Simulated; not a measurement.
# Simulated STM of 1T-SiTe2, 2 layers, AA, part 2 of 3

Wanted: filled- and empty-state images of 1T-SiTe2, 2 layers, AA.

Plane-wave DFT, PBE-D4, built-in PAW (the session's first sound run).

So far. Step 2 (Relaxation): The lattice constant a goes from 3.423 to 3.743 Å.

## 3. Images and spectra

This step: plane-wave DFT, PBE-D4, built-in PAW; Tersoff-Hamann images.

In the Tersoff-Hamann model the current follows the density of the states between the Fermi level and the bias, at the tip's place. That density is a faint tail, so the mesh is dense, empty bands are added and converged tightly, and narrow windows give the spectrum.

The cell differs from the one that the last finished run ended in (c 48.441 → 26.828 Å).

File input.yaml:

```yaml
crystal:
  lattice:
    - [3.7428698859, 0.0, 0.0]
    - [-1.871434943, 3.2414204043, 0.0]
    - [0.0, 0.0, 26.8283181784]
  atoms:
    - { symbol: Te, position: [0.6666666667, 0.3333333333, 0.3168294018] }
    - { symbol: Si, position: [0.0, 0.0, 0.3774534436] }
    - { symbol: Te, position: [0.3333333333, 0.6666666667, 0.4381756888] }
    - { symbol: Te, position: [0.6666666667, 0.3333333333, 0.5618243112] }
    - { symbol: Si, position: [0.0, 0.0, 0.6225465564] }
    - { symbol: Te, position: [0.3333333333, 0.6666666667, 0.6831705982] }
kpoints:
  mp_grid: { grid: [24, 24, 1] }
hamiltonian:
  xc: pbe
  dispersion: d4
scf:
  occupations: { method: fermi_dirac, width: 0.05 }
  convergence: { dr2_threshold: 1.0e-09 }
  n_extra_bands: 13
efield:
  axis: 3
  dipole_correction: true
  ramp_position: 0.97
  ramp_width: 0.06
output:
  band_densities:
    - { e_range: [-0.8, 0] }
    - { e_range: [-2.0, 0] }
    - { e_range: [-3.0, 0] }
    - { e_range: [0, 0.8] }
    - { e_range: [0, 2.0] }
    - { e_range: [0, 3.0] }
    - { e_range: [-3.0, -2.8] }
    - { e_range: [-2.8, -2.6] }
    - { e_range: [-2.6, -2.4] }
    - { e_range: [-2.4, -2.2] }
    - { e_range: [-2.2, -2.0] }
    - { e_range: [-2.0, -1.8] }
    - { e_range: [-1.8, -1.6] }
    - { e_range: [-1.6, -1.4] }
    - { e_range: [-1.4, -1.2] }
    - { e_range: [-1.2, -1.0] }
    - { e_range: [-1.0, -0.8] }
    - { e_range: [-0.8, -0.6] }
    - { e_range: [-0.6, -0.4] }
    - { e_range: [-0.4, -0.2] }
    - { e_range: [-0.2, 0.0] }
    - { e_range: [0.0, 0.2] }
    - { e_range: [0.2, 0.4] }
    - { e_range: [0.4, 0.6] }
    - { e_range: [0.6, 0.8] }
    - { e_range: [0.8, 1.0] }
    - { e_range: [1.0, 1.2] }
    - { e_range: [1.2, 1.4] }
    - { e_range: [1.4, 1.6] }
    - { e_range: [1.6, 1.8] }
    - { e_range: [1.8, 2.0] }
    - { e_range: [2.0, 2.2] }
    - { e_range: [2.2, 2.4] }
    - { e_range: [2.4, 2.6] }
    - { e_range: [2.6, 2.8] }
    - { e_range: [2.8, 3.0] }
  band_residual_tolerance: 0.0001
  dos: { projected: true, e_range: [-5, 4] }
  write_potential: true
  write_density: true
  volumetric_format: npy
```

Started as:

```sh
> dft run input.yaml --threads 2 --pin off --max-ram 3072MiB --backend cpu --events-out ev --progress --plain --runs-dir out
```

Numbers of over 12 decimals in the logs are rounded to 6 here.

The program printed:

```text
[...]
Crystal: 6 atoms, lattice volume = 325.487 Å³
Basis set: ecut = 420 eV, 6401 PW (Γ)
Bands: 49, of which v1, the nominal top of the filled ones, is band 36 counted from 1 (35 counted from 0)
Symmetry: 6 space group operations
k-points: 61 of 576 (time reversal used)
[...]
SCF iter   1: F=—  HF=-29193.572041 eV  |F-HF|=—  |Δ(HF+E_count)|=         —  Δρ=1.62e-3  dr2=1.05e-1  ethr=1.77e-3  p=0.000 e·Å  D=2.08e-14 V/Å  ΔV_dip=-0.00 eV  dr2_dipole=9.74e-7  V_vac-E_F(+/−)=4.45/4.45 eV  ⟨swp⟩=9.7  Hψ=15377  notcnv=0  defer=102
efield: sawtooth ramp at fractional position 0.9700 (set: `efield.ramp_position`, or a place that a band, a saddle search or an elastic batch's reference lends), width 0.0600; the density the first Hamiltonian is built on has a dipole p = 0.000 e·Å; the dipole correction subtracts the counter field D = 2.08e-14 V/Å, which shifts the + side's vacuum level by -0.00 eV against the − side's; the planar-averaged density in the ramp window peaks in size at 1.2e-5 e/Å³
[...]
SCF iter   2: F=—  HF=-29193.571188 eV  |F-HF|=—  |Δ(HF+E_count)|=   8.52e-4  Δρ=1.32e-3  dr2=2.38e-2  ethr=1.46e-4  p=0.000 e·Å  D=1.12e-5 V/Å  ΔV_dip=-0.00 eV  dr2_dipole=8.46e-7  V_vac-E_F(+/−)=4.83/4.83 eV  ⟨swp⟩=3.9  Hψ=6139  notcnv=0  defer=262
[...]
SCF iter   9: F=-29193.566772 eV  HF=-29193.566772 eV  |F-HF|=9.09e-11  |Δ(HF+E_count)|=   3.31e-9  Δρ=1.28e-7  dr2=6.07e-11  ethr=1.39e-12  p=0.000 e·Å  D=7.09e-12 V/Å  ΔV_dip=-0.00 eV  dr2_dipole=7.13e-16  V_vac-E_F(+/−)=4.72/4.72 eV  ⟨swp⟩=16.6  Hψ=13415  notcnv=0
SCF 1 converged in 9 iterations: F = -29193.566772 eV  dr2 = 6.07e-11
[...]
SCF converged after 9 iterations
Free energy (F): -29193.566772 eV
[...]
Internal energy: -29193.541691 eV  (E = F + TS)
E sigma→0 (E₀):  -29193.554232 eV
Entropy (-TS):   -0.025081 eV (-4.180 meV/atom)
Fermi energy:    2.134155 eV
Dipole field:    D = 0.000000 V/Å  (p = 0.000000 e·Å, saw-weighted, corrected)
Work function:   Φ+ = 4.7239 eV   Φ− = 4.7239 eV
Levels:          The Fermi level and band energies are counted from a zero that moves with the ramp; work functions are not
[...]
--- Band table (eV; the first three rows and the last of 61) ---
  k-point 0: bands = [... 32 lower, 2.1293, 2.1293, 2.2051, 2.2051, 3.4379, 4.0051, 5.3138, 5.3266, ... 9 higher]
  k-point 1: bands = [... 32 lower, 2.0230, 2.0828, 2.1972, 2.2747, 3.6570, 4.1507, 5.2503, 5.3532, ... 9 higher]
  k-point 2: bands = [... 32 lower, 1.6886, 1.7170, 2.2853, 2.3774, 4.0533, 4.3082, 5.1637, 5.2323, ... 9 higher]
  k-point 60: bands = [... 32 lower, 0.1923, 0.1923, 0.8882, 0.8882, 2.2697, 2.9412, 5.6466, 5.6466, ... 9 higher]
--- Band densities, each state counted as filled ---
  window                                       electrons  max residual (eV)  cut levels
  e_range: [-0.8, 0]                            2.666667             8.0e-6           0
  e_range: [-2, 0]                              8.604167             8.0e-6           0
  e_range: [-3, 0]                             11.982639             8.0e-6           0
  e_range: [0, 0.8]                             1.930556             5.0e-5           0
  e_range: [0, 2]                               3.694444             5.0e-5           0
  e_range: [0, 3]                               4.652778             5.0e-5           0
  e_range: [-3, -2.8]                           0.833333             1.7e-6           0
  e_range: [-2.8, -2.6]                         0.555556             1.7e-6           0
  e_range: [-2.6, -2.4]                         0.687500             1.8e-6           0
  e_range: [-2.4, -2.2]                         0.687500             1.7e-6           0
  e_range: [-2.2, -2]                           0.614583             1.6e-6           0
  e_range: [-2, -1.8]                           0.993056             1.8e-6           0
  e_range: [-1.8, -1.6]                         1.041667             1.7e-6           0
  e_range: [-1.6, -1.4]                         0.701389             1.7e-6           0
  e_range: [-1.4, -1.2]                         1.097222             3.0e-6           0
  e_range: [-1.2, -1]                           1.041667             2.9e-6           0
  e_range: [-1, -0.8]                           1.062500             2.8e-6           0
  e_range: [-0.8, -0.6]                         0.812500             3.1e-6           0
  e_range: [-0.6, -0.4]                         0.732639             3.1e-6           0
  e_range: [-0.4, -0.2]                         0.500000             2.6e-6           0
  e_range: [-0.2, 0]                            0.621528             8.0e-6           0
  e_range: [0, 0.2]                             0.493056             4.8e-5           0
  e_range: [0.2, 0.4]                           0.500000             5.0e-5           0
  e_range: [0.4, 0.6]                           0.500000             4.2e-5           0
  e_range: [0.6, 0.8]                           0.437500             3.4e-5           0
  e_range: [0.8, 1]                             0.444444             3.3e-5           0
  e_range: [1, 1.2]                             0.291667             3.5e-5           0
  e_range: [1.2, 1.4]                           0.315972             3.4e-5           0
  e_range: [1.4, 1.6]                           0.312500             3.4e-5           0
  e_range: [1.6, 1.8]                           0.208333             1.9e-5           0
  e_range: [1.8, 2]                             0.190972             3.1e-5           0
  e_range: [2, 2.2]                             0.250000             2.1e-5           0
  e_range: [2.2, 2.4]                           0.000000                  -           0
  e_range: [2.4, 2.6]                           0.000000                  -           0
  e_range: [2.6, 2.8]                           0.156250             2.5e-5           0
  e_range: [2.8, 3]                             0.552083             2.8e-5           0
```

Run time: 2.6 min. Hardware: 2 threads of Arm Neoverse N1, shared host; peak memory 1.2 GiB; 4 min of CPU time.

Numbers from this step:

```yaml
energy_at_zero_smearing: -29193.5542 eV
work_function_upper_face: 4.724 eV
dipole_along_the_normal: 5.07e-8 e·Å
decay_constant_at_minus_0p8_v: 1.265 Å⁻¹
decay_constant_at_minus_2_v: 1.335 Å⁻¹
decay_constant_at_minus_3_v: 1.347 Å⁻¹
decay_constant_at_plus_0p8_v: 1.332 Å⁻¹
decay_constant_at_plus_2_v: 1.012 Å⁻¹
decay_constant_at_plus_3_v: 0.9052 Å⁻¹
```

Tip height over the top atom over a1 and a2. Constant current at the density 1.459e-05 e/Å^3, sample bias +0.8 V.

Values in Å, 12 rows by 16 columns, each cell a mean:
```
3.39 3.41 3.43 3.47 3.50 3.52 3.54 3.54 3.54 3.53 3.51 3.49 3.46 3.42 3.40 3.39
3.42 3.44 3.47 3.50 3.53 3.55 3.56 3.56 3.55 3.53 3.51 3.48 3.45 3.43 3.41 3.41
3.46 3.49 3.51 3.54 3.55 3.56 3.57 3.56 3.55 3.54 3.51 3.49 3.46 3.44 3.43 3.44
3.50 3.52 3.54 3.56 3.57 3.57 3.57 3.56 3.55 3.53 3.51 3.49 3.47 3.46 3.46 3.48
3.52 3.54 3.55 3.57 3.57 3.57 3.57 3.56 3.55 3.53 3.51 3.50 3.48 3.48 3.49 3.51
3.54 3.55 3.55 3.56 3.56 3.56 3.55 3.55 3.54 3.52 3.51 3.50 3.50 3.50 3.51 3.52
3.53 3.54 3.54 3.54 3.54 3.54 3.53 3.53 3.52 3.51 3.51 3.50 3.50 3.51 3.52 3.52
3.51 3.51 3.51 3.51 3.51 3.51 3.51 3.51 3.51 3.51 3.51 3.51 3.51 3.51 3.51 3.51
3.47 3.47 3.47 3.47 3.48 3.48 3.49 3.50 3.50 3.50 3.51 3.50 3.50 3.49 3.49 3.48
3.43 3.43 3.43 3.44 3.45 3.47 3.48 3.49 3.50 3.51 3.51 3.50 3.49 3.47 3.46 3.45
3.40 3.40 3.41 3.42 3.45 3.47 3.49 3.51 3.52 3.52 3.51 3.50 3.48 3.45 3.43 3.41
3.38 3.39 3.41 3.44 3.46 3.49 3.51 3.52 3.53 3.52 3.51 3.49 3.46 3.43 3.41 3.39
```
Columns: a1 from 0 to 0.963; rows upwards: a2 from 0 to 0.963.

Tip height over the top atom over a1 and a2. Constant current at the density 5.123e-05 e/Å^3, sample bias +2 V.

Ten even steps from '0' (3.40 Å) to '9' (3.61 Å):
```
000122345566666665543221000
001223455667777665543221000
012234566777877766543221000
122345677888888776543221101
223456778899988776543221111
234567788999988776543221112
345677899999998776543221122
455678899999988765543221223
456788999999988765433222233
566789999999987665432222234
567789999999877654332222334
567889999998876544322222344
567788898887765543222222345
567788888877655432211122345
566777777766554322111122345
566677776665443221111122344
555666665554432211111122344
455555555443322111111122334
444444444333221111111122333
333333333322221111111222233
222222222222221111112222222
222222222222222222222222222
111111111222222222222221111
000011112223333333332221111
000001122333444444333221100
000011223344455544433221100
000012234455555555443221000
```
Columns: a1 from 0 to 0.963; rows upwards: a2 from 0 to 0.963.

Tip height over the top atom over a1 and a2. Constant current at the density 1.018e-04 e/Å^3, sample bias -2 V.

Ten even steps from '_' (3.34 Å) to '@' (3.67 Å):
```
......::::--====++++**************++++====--::::......
....::::--====++****############****++====--::::......
..::::--==++++**######%%%%%%######**++++==--::::......
::::--==++++**####%%%%%%%%%%%%####**++++==--::::......
::--==++++**##%%%%%%@@@@@@%%%%%%##**++++==--::::....::
--====++**##%%%%@@@@@@@@@@@@%%%%##**++====--::::..::::
--==++**##%%%%@@@@@@@@@@@@@@%%%%##**++==----::::::::--
==++**####%%@@@@@@@@@@@@@@@@%%####**++==--::::::::::--
==++**##%%%%@@@@@@@@@@@@@@%%%%##**++==----::::::::----
++**####%%@@@@@@@@@@@@@@@@%%####**++==--::::..::::--==
++**##%%%%@@@@@@@@@@@@@@%%%%##**++==--::::....::::--==
++**##%%%%@@@@@@@@@@@@%%%%##**++==--::::......::::--==
++**##%%%%%%@@@@@@%%%%%%##**++==----::........::----==
++**####%%%%%%%%%%%%####**++==----::....__....::----==
++**######%%%%%%######**++==----::..________..::----==
++****############****++==----::..__________..::----==
++++**************++++==----::..____________..::----==
==++++++++++++++++====--::::..______________..::::--==
======++++++======----::::....____________....::::----
--============------::::....______________....::::----
----------------::::::........________........::::::--
::::::::::::::::::::..........................::::::::
::::::::::::::::::::::::::::::::::::::::::::::::::::::
..............::::::::::::----------::::::::::::......
............::::::------------------------::::::......
..........::::------==================------::::......
........::::----====++++++++++++++++====----::::......
```
Columns: a1 from 0 to 0.963; rows upwards: a2 from 0 to 0.963.

Tip height over the top atom over a1 and a2. Constant current at the density 1.285e-04 e/Å^3, sample bias -3 V.

Values in Å, 12 rows by 16 columns, each cell a mean:
```
3.38 3.41 3.44 3.48 3.51 3.54 3.56 3.57 3.57 3.55 3.53 3.50 3.46 3.42 3.40 3.38
3.42 3.45 3.49 3.54 3.57 3.60 3.61 3.61 3.60 3.58 3.55 3.51 3.47 3.42 3.40 3.40
3.46 3.50 3.55 3.59 3.62 3.64 3.64 3.64 3.62 3.59 3.55 3.50 3.46 3.42 3.41 3.42
3.50 3.54 3.59 3.62 3.65 3.66 3.65 3.64 3.61 3.57 3.53 3.48 3.44 3.42 3.42 3.45
3.53 3.57 3.61 3.64 3.65 3.65 3.64 3.62 3.58 3.54 3.49 3.45 3.42 3.41 3.44 3.48
3.54 3.58 3.61 3.63 3.63 3.63 3.61 3.58 3.54 3.49 3.44 3.41 3.40 3.41 3.45 3.49
3.53 3.56 3.59 3.60 3.59 3.58 3.55 3.52 3.48 3.44 3.40 3.38 3.39 3.41 3.45 3.49
3.51 3.53 3.55 3.55 3.54 3.52 3.49 3.46 3.42 3.39 3.37 3.37 3.38 3.41 3.45 3.48
3.47 3.48 3.49 3.48 3.47 3.46 3.43 3.41 3.39 3.38 3.37 3.38 3.39 3.41 3.43 3.46
3.43 3.43 3.43 3.43 3.43 3.42 3.41 3.41 3.41 3.40 3.40 3.41 3.41 3.41 3.42 3.43
3.39 3.39 3.40 3.41 3.42 3.43 3.44 3.45 3.45 3.45 3.45 3.44 3.43 3.42 3.41 3.40
3.38 3.38 3.40 3.43 3.45 3.48 3.50 3.51 3.51 3.51 3.49 3.47 3.45 3.42 3.40 3.38
```
Columns: a1 from 0 to 0.963; rows upwards: a2 from 0 to 0.963.

Density over a1 and a2. Constant height 3.5 Å over the top atom, sample bias +3 V.

Ten even steps from '_' (1.53 × 1e-4 e/Å³) to '@' (1.73 × 1e-4 e/Å³):
```
================++++++++++++++++++++++================
======================================================
==============----------------------==================
==========------::::::::::::::::------================
========------::::..........::::------================
++======----::......____......::----======++++++++++++
++====----::....__________....::----====++++++++++++++
++++==--::::..____________..::::--==++++++**********++
++++==--::....__________....::--==++++****************
++++==--::..____________..::--==++++****##########****
++++==--::..__________..::--==++++**################**
++++==--::....____....::--==++++**####%%%%%%%%%%####**
++++==--::..........::--==++++**####%%%%%%%%%%%%####**
++++==--::::....::::--==++++**##%%%%%%@@@@@@%%%%%%##**
++++==--::::::::::--==++++**##%%%%@@@@@@@@@@@@%%%%##**
++++==------------==++++**##%%%%@@@@@@@@@@@@@@%%%%##**
++++==----------==++++**####%%@@@@@@@@@@@@@@@@%%####**
++++====----====++++**####%%%%@@@@@@@@@@@@@@%%%%####**
++==============++****##%%%%@@@@@@@@@@@@@@@@%%%%##****
++============++++**####%%%%@@@@@@@@@@@@@@%%%%####**++
++==========++++****####%%%%@@@@@@@@@@@@%%%%####****++
============++++****####%%%%%%@@@@@@%%%%%%####****++++
============++++****####%%%%%%%%%%%%%%%%####****++++==
============++++****########%%%%%%########****++++====
============++++******################******++++======
============++++++**********************++++++========
============++++++++++++++++++++++++++++++++==========
```
Columns: a1 from 0 to 0.963; rows upwards: a2 from 0 to 0.963.

Local density of states 4 A over the top atom against energy, zero at the Fermi level; values in e/(Å³ eV):

| energy (eV) | mean over the cell | over Te (atom 6) | over Si (atom 5) |
| --- | --- | --- | --- |
| -2.90 | 3.3e-6 | 5.2e-6 | 2.0e-6 |
| -2.70 | 5.2e-6 | 6.5e-6 | 4.4e-6 |
| -2.50 | 6.4e-6 | 8.1e-6 | 5.2e-6 |
| -2.30 | 1.3e-5 | 1.7e-5 | 1.1e-5 |
| -2.10 | 5.4e-6 | 7.3e-6 | 4.1e-6 |
| -1.90 | 1.4e-5 | 2.1e-5 | 1.2e-5 |
| -1.70 | 1.8e-5 | 2.8e-5 | 1.4e-5 |
| -1.50 | 1.4e-5 | 1.7e-5 | 1.2e-5 |
| -1.30 | 1.6e-5 | 2.4e-5 | 1.4e-5 |
| -1.10 | 2.0e-5 | 3.4e-5 | 1.6e-5 |
| -0.90 | 2.3e-5 | 3.4e-5 | 2.0e-5 |
| -0.70 | 9.4e-6 | 1.3e-5 | 7.9e-6 |
| -0.50 | 8.7e-6 | 1.1e-5 | 7.3e-6 |
| -0.30 | 4.6e-6 | 5.5e-6 | 3.9e-6 |
| -0.10 | 5.3e-6 | 7.1e-6 | 1.9e-6 |
| 0.10 | 2.4e-6 | 2.7e-6 | 1.7e-6 |
| 0.30 | 5.1e-6 | 5.7e-6 | 3.8e-6 |
| 0.50 | 5.9e-6 | 7.0e-6 | 4.1e-6 |
| 0.70 | 5.7e-6 | 6.8e-6 | 4.4e-6 |
| 0.90 | 5.4e-6 | 4.5e-6 | 7.0e-6 |
| 1.10 | 3.3e-6 | 3.8e-6 | 3.0e-6 |
| 1.30 | 4.6e-6 | 6.2e-6 | 3.3e-6 |
| 1.50 | 1.7e-5 | 2.1e-5 | 1.4e-5 |
| 1.70 | 4.8e-6 | 8.0e-6 | 2.9e-6 |
| 1.90 | 3.8e-5 | 4.3e-5 | 3.5e-5 |
| 2.10 | 7.0e-5 | 7.9e-5 | 6.6e-5 |
| 2.30 | 0 | 0 | 0 |
| 2.50 | 0 | 0 | 0 |
| 2.70 | 2.1e-5 | 5.6e-6 | 2.9e-5 |
| 2.90 | 1.5e-4 | 1.1e-4 | 1.6e-4 |

States from -0.8 to 0 eV. Table of planar mean of the window's density by height over the top atom:

| height over the top atom (Å) | planar mean of the window's density (e/Å³) |
| --- | --- |
| 1.50 | 0.00312 |
| 1.75 | 0.00167 |
| 2.00 | 8.8e-4 |
| 2.25 | 4.7e-4 |
| 2.50 | 2.5e-4 |
| 2.75 | 1.3e-4 |
| 3.00 | 7.0e-5 |
| 3.25 | 3.7e-5 |
| 3.50 | 2.0e-5 |
| 3.75 | 1.1e-5 |
| 4.00 | 5.6e-6 |
| 4.25 | 3.0e-6 |
| 4.50 | 1.6e-6 |
| 4.75 | 8.4e-7 |
| 5.00 | 4.4e-7 |
| 5.25 | 2.4e-7 |
| 5.50 | 1.3e-7 |
| 5.75 | 6.7e-8 |
| 6.00 | 3.5e-8 |
| 6.25 | 1.9e-8 |
| 6.50 | 1.0e-8 |
| 6.75 | 5.3e-9 |

Projected DOS per atom over height of the atomic layer and energy from the Fermi level. Layers: Te Si Te Te Si Te from below.

Ten even steps from '0' (0.01 states/eV) to '9' (1.49 states/eV), each cell a mean:
```
262262
393393
151151
000000
000000
111111
111111
222222
222222
313313
404404
515515
718817
626626
625526
423324
434434
434434
445544
333333
222222
222222
```
Columns: height of the atomic layer (Å) from 8.5 to 18.3 (not evenly spaced); rows upwards: energy from the Fermi level (eV) from -4.97 to 3.92.

(Part 2 of 3 ends here.)

[Logs are printed without paths, hosts, clocks, repeated set-up lines and the standing remarks that a program may print on its own settings, such as how far it seeks lower states.]

[Hosts, paths, dates, database ids (printed as entryN), source tags and the programs' standing remarks are cut or masked in the printed files.]
